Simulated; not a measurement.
# Na on Au(111): change of the work function, part 2 of 3

How does Na on the hcp site change the work function of Au(111) as the layer fills?

Plane-wave DFT, RPBE, built-in PAW.

So far, work function, upper face (eV): step 2 (the clean slab) 5.04; step 3 (37 atoms, coverage 0.111 ML, cell 3x3) 2.82.

### 4. Adsorbate added, k-mesh 6×6×1, coverage 0.25 ML

System of this step: Na/Au(111). The cell holds 17 atoms: 16 Au and 1 Na. Its edges and angles: a = 5.770 Å, b = 5.770 Å, c = 28.140 Å, α = 90.0°, β = 90.0°, γ = 60.0°. Vacuum lies along c.

Another coverage, to see how the dipoles act on each other as their distance changes.

Contents of input.yaml:

```yaml
crystal:
  lattice:
    - [5.7699913344, 0.0, 0.0]
    - [2.8849956672, 4.9969590752, 0.0]
    - [0.0, 0.0, 28.1399060113]
  atoms:
    - { symbol: Au, position: [0.0, 0.0, 0.3198304926] }
    - { symbol: Au, position: [0.1666666667, 0.1666666667, 0.4035404061] }
    - { symbol: Au, position: [0.3333333333, 0.3333333333, 0.4924601668] }
    - { symbol: Au, position: [0.0, 0.0, 0.5842806529] }
    - { symbol: Au, position: [0.0, 0.5, 0.3198304926] }
    - { symbol: Au, position: [0.1666666667, 0.6666666667, 0.4035404061] }
    - { symbol: Au, position: [0.3333333333, 0.8333333333, 0.4924601668] }
    - { symbol: Au, position: [0.0, 0.5, 0.5842806529] }
    - { symbol: Au, position: [0.5, 0.0, 0.3198304926] }
    - { symbol: Au, position: [0.6666666667, 0.1666666667, 0.4035404061] }
    - { symbol: Au, position: [0.8333333333, 0.3333333333, 0.4924601668] }
    - { symbol: Au, position: [0.5, 0.0, 0.5842806529] }
    - { symbol: Au, position: [0.5, 0.5, 0.3198304926] }
    - { symbol: Au, position: [0.6666666667, 0.6666666667, 0.4035404061] }
    - { symbol: Au, position: [0.8333333333, 0.8333333333, 0.4924601668] }
    - { symbol: Au, position: [0.5, 0.5, 0.5842806529] }
    - { symbol: Na, position: [0.3333333333, 0.3333333333, 0.6801695074] }
kpoints:
  mp_grid: { grid: [6, 6, 1] }
hamiltonian:
  xc: rpbe
scf:
  occupations: { method: fermi_dirac, width: 0.1 }
  convergence: { dr2_threshold: 1.0e-08 }
efield:
  axis: 3
  dipole_correction: true
  ramp_position: 0.97
  ramp_width: 0.06
relax:
  f_tol: 0.02
  max_steps: 60
  constraints: [{ sites: [0, 1, 4, 5, 8, 9, 12, 13] }]
output:
  bader: true
  dos: { projected: true, e_range: [-8, 4] }
  write_potential: true
  write_density: true
  volumetric_format: npy
  elf: true
```

Run with:

```bash
$ dft run input.yaml --threads 4 --pin off --max-ram 12288MiB --backend cpu --events-out ev --progress --plain --runs-dir out
```

It took 3.2 min on 4 threads of Arm Neoverse V1, shared host; peak memory 3.5 GiB.

Relaxation path:

```
step  energy less that of the first step (eV)  largest force component (eV/Å)
   1                                   0.0000                          0.5768
   2                                  -0.0834                          0.4737
   3                                  -0.1385                          0.1637
   4                                  -0.1467                          0.0243
   5                                  -0.1468                          0.0087
```

Forces are held to the 6 operations that the run works with; a distortion that breaks them can't arise in this run.

The atoms that moved most (Å):

```
atom      dx      dy      dz  length
 Au4   0.000   0.000   0.346   0.346
Na17   0.000   0.000  -0.265   0.265
Au12   0.000  -0.015   0.056   0.058
Au16   0.013   0.008   0.056   0.058
 Au8  -0.013   0.008   0.056   0.058
Au11   0.000  -0.005   0.034   0.035
 Au7  -0.004   0.002   0.034   0.035
Au15   0.004   0.002   0.034   0.035
```

Numbers from this step:

| Quantity | Value |
| --- | --- |
| energy at zero smearing | -212103.4258 eV |
| work function, upper face | 1.618 eV |
| work function, lower face | 5.006 eV |
| dipole along the normal | 0.5397 e·Å |
| step between the vacuum levels | -3.387 eV |

Running mean over 2.356 Å of the planar mean; the ramp of the sawtooth is left out. Table of electron's electrostatic potential energy less the Fermi level by z:

```
z (Å)  electron's electrostatic potential energy less the Fermi level (eV)
  3.5                                                                 5.01
  4.0                                                                 5.01
  4.5                                                                 5.00
  5.0                                                                 5.00
  5.5                                                                 4.99
  6.0                                                                 4.94
  6.5                                                                 4.75
  7.0                                                                 3.94
  7.5                                                                0.993
  8.0                                                                -3.51
  8.5                                                                -7.14
  9.0                                                                -8.33
  9.5                                                                -8.60
 10.0                                                                -8.69
 10.5                                                                -8.75
 11.0                                                                -8.77
 11.5                                                                -8.62
 12.0                                                                -7.86
 12.5                                                                -7.17
 13.0                                                                -7.37
 13.5                                                                -8.21
 14.0                                                                -8.36
 14.5                                                                -7.39
 15.0                                                                -5.95
 15.5                                                                -5.90
 16.0                                                                -7.27
 16.5                                                                -8.11
 17.0                                                                -7.55
 17.5                                                                -5.05
 18.0                                                                -1.78
 18.5                                                                0.488
 19.0                                                                0.827
 19.5                                                                0.643
 20.0                                                                0.863
 20.5                                                                 1.30
 21.0                                                                 1.47
 21.5                                                                 1.54
 22.0                                                                 1.57
 22.5                                                                 1.59
 23.0                                                                 1.61
 23.5                                                                 1.61
 24.0                                                                 1.61
 24.5                                                                 1.62
 25.0                                                                 1.62
```

The density of states has structure finer than the step of the table below, so its rows give means over 0.25 eV, whole bins alone (the curve runs from -8 to 1.98 eV). Peaks (eV: height): -4.630: 77.5, -4.120: 56.6, -4.000: 55.2, -3.160: 76.6, -3.100: 58.9, -2.260: 60.0, -2.110: 57.8.

Density of states against energy, zero at the Fermi level; means over each step:

energy (eV), density of states (states/eV a cell) and a bar:
```
    -7.75        2.1 
    -7.50        2.8 
    -7.25        2.5 
    -7.00        3.7 #
    -6.75        8.6 ####
    -6.50       12.0 #######
    -6.25       17.8 ##########
    -6.00       27.1 ################
    -5.75       32.0 ####################
    -5.50       22.0 #############
    -5.25       20.7 ############
    -5.00       31.2 ###################
    -4.75       38.0 ########################
    -4.50       38.2 ########################
    -4.25       44.2 ############################
    -4.00       45.9 #############################
    -3.75       34.8 ######################
    -3.50       30.5 ###################
    -3.25       37.3 #######################
    -3.00       38.9 ########################
    -2.75       47.5 ##############################
    -2.50       35.1 ######################
    -2.25       45.1 ############################
    -2.00       37.3 #######################
    -1.75       16.3 #########
    -1.50        6.5 ###
    -1.25        7.6 ####
    -1.00        6.3 ###
    -0.75        3.4 #
    -0.50        3.1 #
    -0.25        3.8 #
     0.00       12.4 #######
     0.25        3.7 #
     0.50        5.9 ###
     0.75        3.8 #
     1.00        4.5 ##
     1.25        4.6 ##
     1.50        9.0 #####
     1.75        7.8 ####
```

Projected DOS per atom over height of the atomic layer and energy from the Fermi level. Layers: Au4 Au4 Au4 Au4 Na from below.

Ten even steps from '0' (0.01 states/eV) to '9' (3.62 states/eV), each cell a mean:
```
00000
00002
00002
00000
11101
00000
00010
11100
44430
77660
75690
53670
64570
86680
57760
34640
34430
47420
24200
11000
00000
00000
```
Columns: height of the atomic layer (Å) from 9 to 18.9 (not evenly spaced); rows upwards: energy from the Fermi level (eV) from -7.96 to 1.95.

Electrostatic potential energy in the ca plane at fractional y = 0.332, with atoms of Au and Na within 0.2 Å of it. With pseudopotentials it is smooth inside the atoms' cores, unlike the true potential.

Ten even steps from '0' (-43 eV) to '9' (9 eV), each cell a mean:
```
99988899973126899888999999999999999999999999
99999999830002799999999999999999999999999999
99999999830002799999999999999999999999999999
99998899851004899999999999999999999999999999
99876789986458999877899999999999999999999999
89864579999889998655799999999999999999999999
89864589999889998655799999999999999999999999
99877789985458999877899987889999999999999999
99998999851004899999999732488999999999999999
99999999830002799999998500178999999999999999
99999999830003899999999610278999999999999999
99988899963126999988999865789999999999999999
89865689998789999766899998899999999999999999
89854579999999998645799999999999999999999999
89865689998789999756899999999999999999999999
```
Columns run along c (16.0 Å, from fractional 0.35 to 0.92 of the cell; values clipped at the 3rd and 97th percentile), rows up along a (5.8 Å). Atoms in or near the plane, at fractional coordinates: Au at (0.49, 0.33), Au at (0.49, 0.83), Na at (0.67, 0.33).

ELF in the ca plane at fractional y = 0.332, with atoms of Au and Na within 0.2 Å of it. It is the smooth field of the valence electrons, not physical close to the nuclei.

Ten even steps from '0' (0.00) to '9' (0.72), each cell a mean:
```
22233322346765322333332211100000000000000000
11122222368986422223222110000000000000000000
11122222368986422222222110000000000000000000
21223322357876322233322111000000000000000000
22344432235554222344332211100000000000000000
32355542223332223455433210000111000000000000
32355542223332223455443100000011110000000000
22234432235554222344332023200012210000000000
21223222357876322233320377730002221000000000
11122222368986422223320564760002221000000000
11222222368986422223320576750002221000000000
22233322346765322333331156510002211000000000
32345432233433223444442001000012110000000000
32355542222222223555443210000011100000000000
32345432233433223454433221000000000000000000
```
Columns run along c (16.0 Å, from fractional 0.35 to 0.92 of the cell), rows up along a (5.8 Å). Atoms in or near the plane, at fractional coordinates: Au at (0.49, 0.33), Au at (0.49, 0.83), Na at (0.67, 0.33).

Valence density in the ca plane at fractional y = 0.332, with atoms of Au and Na within 0.2 Å of it. It is the smooth field of the valence electrons, not physical close to the nuclei.

Values in units of 1e0 e/Å³, 8 rows by 16 columns, each cell a mean:
```
0.2 0.3 0.2 2.4 5.4 0.3 0.3 0.2 0.0 0.0 0.0 0.0 0.0 0.0 0.0 0.0
0.1 0.2 0.2 3.6 8.2 0.4 0.2 0.2 0.0 0.0 0.0 0.0 0.0 0.0 0.0 0.0
0.3 0.9 0.4 0.6 1.3 0.2 0.7 0.4 0.1 0.0 0.0 0.0 0.0 0.0 0.0 0.0
0.3 1.3 0.5 0.3 0.5 0.2 1.0 0.6 0.1 0.0 0.0 0.0 0.0 0.0 0.0 0.0
0.2 0.3 0.2 2.5 5.2 0.3 0.3 0.2 1.0 3.7 0.0 0.0 0.0 0.0 0.0 0.0
0.1 0.2 0.2 3.8 8.1 0.4 0.2 0.2 2.2 7.7 0.0 0.0 0.0 0.0 0.0 0.0
0.3 0.9 0.4 0.7 1.3 0.2 0.7 0.4 0.1 0.3 0.0 0.0 0.0 0.0 0.0 0.0
0.3 1.3 0.5 0.3 0.4 0.2 1.1 0.6 0.1 0.0 0.0 0.0 0.0 0.0 0.0 0.0
```
Columns run along c (16.0 Å, from fractional 0.35 to 0.92 of the cell), rows up along a (5.8 Å). Atoms in or near the plane, at fractional coordinates: Au at (0.49, 0.33), Au at (0.49, 0.83), Na at (0.67, 0.33).

The relaxation took 5 steps and lowered the energy by 0.15 eV; the largest force on the free atoms ends at 0.0087 eV/Å.

By hand: a sheet of dipoles makes a step −p/(ε₀A) in the electron's potential. With e/ε₀ = 180.95 V·Å, p = 0.5397 e·Å and A = 28.83 Å², that is −180.95 × (0.5397) / 28.83 = -3.387 eV, and the two vacuum levels of the run differ by -3.387 eV.

The covered face has 1.62 eV, -3.42 eV against the clean one; the bare back face has moved by +0.09 eV, a measure of how thin the slab is.

### 5. Work function against coverage

This step: plane-wave DFT, RPBE, built-in PAW; work function against coverage.

The runs are now put side by side.

This step gave:

- work function of the clean face: 5.035 eV
- largest change of the work function: -3.417 eV

Work function of the covered face against coverage:

```csv
coverage (adsorbates/nm²),work function of the covered face (eV)
0.00,5.04
1.54,2.82
3.47,1.62
```

The dipole per adsorbate comes from the change of the cell's dipole. Coverage, by row:

```
coverage (1/nm²)  coverage (ML)  work function (eV)  change (eV)  dipole per adsorbate, positive end outwards (debye)  mean height of the added atoms over the highest substrate atom (Å)
           1.541         0.1111               2.816       -2.219                                                3.876                                                               2.334
           3.468           0.25               1.618       -3.417                                                2.682                                                               2.087
```

### 6. The slab at 0.25 ML, atoms frozen

This step: plane-wave DFT, RPBE, built-in PAW.

To see where the charge goes, the covered slab, the bare substrate and the adsorbate layer are each run at the same frozen positions and on the same grid.

Contents of input.yaml:

```yaml
crystal:
  lattice:
    - [5.7699913344, 0.0, 0.0]
    - [2.8849956672, 4.9969590752, 0.0]
    - [0.0, 0.0, 28.1399060113]
  atoms:
    - { symbol: Au, position: [0.0, 0.0, 0.3198304926] }
    - { symbol: Au, position: [0.1666666667, 0.1666666667, 0.4035404061] }
    - { symbol: Au, position: [0.3333333333, 0.3333333333, 0.4931186092] }
    - { symbol: Au, position: [0.0, 0.0, 0.5965639031] }
    - { symbol: Au, position: [0.0, 0.5, 0.3198304926] }
    - { symbol: Au, position: [0.1666666667, 0.6666666667, 0.4035404061] }
    - { symbol: Au, position: [0.3323896896, 0.8338051552, 0.4936811272] }
    - { symbol: Au, position: [-0.0030921822, 0.5015460911, 0.5862827014] }
    - { symbol: Au, position: [0.5, 0.0, 0.3198304926] }
    - { symbol: Au, position: [0.6666666667, 0.1666666667, 0.4035404061] }
    - { symbol: Au, position: [0.8338051552, 0.3323896896, 0.4936811272] }
    - { symbol: Au, position: [0.5015460911, -0.0030921822, 0.5862827014] }
    - { symbol: Au, position: [0.5, 0.5, 0.3198304926] }
    - { symbol: Au, position: [0.6666666667, 0.6666666667, 0.4035404061] }
    - { symbol: Au, position: [0.8338051552, 0.8338051552, 0.4936811272] }
    - { symbol: Au, position: [0.5015460911, 0.5015460911, 0.5862827014] }
    - { symbol: Na, position: [0.3333333333, 0.3333333333, 0.6707443944] }
kpoints:
  mp_grid: { grid: [6, 6, 1] }
hamiltonian:
  xc: rpbe
scf:
  occupations: { method: fermi_dirac, width: 0.1 }
  convergence: { dr2_threshold: 1.0e-08 }
efield:
  axis: 3
  dipole_correction: true
  ramp_position: 0.97
  ramp_width: 0.06
output:
  write_potential: true
  write_density: true
  volumetric_format: npy
```

Run time: 46 s. Hardware: 4 threads; peak memory 3.2 GiB.

This step gave:

```yaml
energy_at_zero_smearing: -212103.4257 eV
work_function_upper_face: 1.620 eV
dipole_along_the_normal: 0.5396 e·Å
step_between_the_vacuum_levels: -3.386 eV
```

The work function of the upper face is 1.62 eV.

(Part 2 of 3 ends here.)

[Logs are printed without paths, hosts, clocks, repeated set-up lines and the standing remarks that a program may print on its own settings, such as how far it seeks lower states.]

[Hosts, paths, dates, database ids (printed as entryN), source tags and the programs' standing remarks are cut or masked in the printed files.]

[Maps of the electrostatic potential energy from the program leave out the sawtooth potential of an applied field or a dipole correction, so their vacuum need not be flat; planar profiles and work functions include it.]

[The density of states shown here was stored with 400 of the rows of the run's finer table, so its peaks can read low, often by over a quarter, or be missed, and its means over a window can be off by a tenth or more.]
